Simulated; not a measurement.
# 1T-PtS2 under 2H-WTe2, AA: dipole of the cell against applied field, fitted and tested on a withheld row

System: 1T-PtS2 under 2H-WTe2, AA, 2 S, 1 Pt, 2 Te and 1 W in the cell. Cell as run: a = 3.476, b = 3.476, c = 27.687 Å, angles 90.0, 90.0, 120.0°, 6 atoms. From the study “Stack of 1T-PtS2 under 2H-WTe2, unshifted in a perpendicular field”.

Method: plane-wave DFT, PBEsol-D3(BJ), built-in PAW; response to a field along the normal, atoms held. The program's warnings: vacuum below Fermi and xc potential rough in thin density. Semilocal functionals give gaps that are too small, and excitons are not included. The field series itself is without spin-orbit coupling.

Computed values, one withheld:

```csv
applied field (V/Å),dipole of the cell (e·Å)
-0.25,?
-0.03,-0.0060
0,0.0135
0.03,0.0331
0.15,0.1117
0.25,0.1779
```

What dipole of the cell should the row at applied field = -0.25 V/Å hold? Fit a suitable law to the other rows.

**Law.** In a weak field the induced dipole is proportional to the field, so the points should lie on a straight line whose intercept is the permanent dipole. In symbols, p = c0 + c1 F, with dipole of the cell in e·Å.

**Fit.** Least squares on 5 rows: the means are 0.08 for F and 0.06604 for the value; the sums about the means are Sxx = 0.0548 and Sxy = 0.035987. So c1 = Sxy/Sxx = 0.656697 and c0 = 0.06604 − c1 × 0.08 = 0.013504.

```
applied field (V/Å)  computed       fit  computed − fit
              -0.03   -0.0060  -0.00620         0.00020
                  0    0.0135   0.01350         0.00000
               0.03    0.0331   0.03320        -0.00010
               0.15    0.1117   0.11201        -0.00031
               0.25    0.1779   0.17768         0.00022
```

The slope, 0.657 e Å²/V, is the response of the cell; times 14.40 eV Å it is a polarisability volume α of 9.46 Å³. Over the cell's area of 10.47 Å², 4πα/A = 11.4 Å, which in a slab model is d (1 − 1/ε).

**Prediction.** At applied field = -0.25 V/Å the law predicts -0.15067 e·Å. The computed value is -0.1481 e·Å, 0.00257 above the prediction (1.7 % of it). The row lies beyond the fitted rows, so this is an extrapolation. The miss is 13 times the rms residual of the fit, 0.00020.

Wall times in the study that this comes from, which may hold more runs than are used here (PBEsol-D3(BJ), Te2PtWS2, 6 atoms, k-mesh 18×18×1, cutoff 420 eV), all on 4 threads of Intel Xeon Platinum 8488C (Sapphire Rapids), shared host:

| run | runs | wall time |
| --- | --- | --- |
| SCF, bands and DOS | 2 | 34 to 43 s each |
| SCF and bands | 4 | 27 to 29 s each |

[Logs are printed without paths, hosts, clocks, repeated set-up lines and the standing remarks that a program may print on its own settings, such as how far it seeks lower states.]

[Hosts, paths, dates, database ids (printed as entryN), source tags and the programs' standing remarks are cut or masked in the printed files.]

[Maps of the electrostatic potential energy from the program leave out the sawtooth potential of an applied field or a dipole correction, so their vacuum need not be flat; planar profiles and work functions include it.]
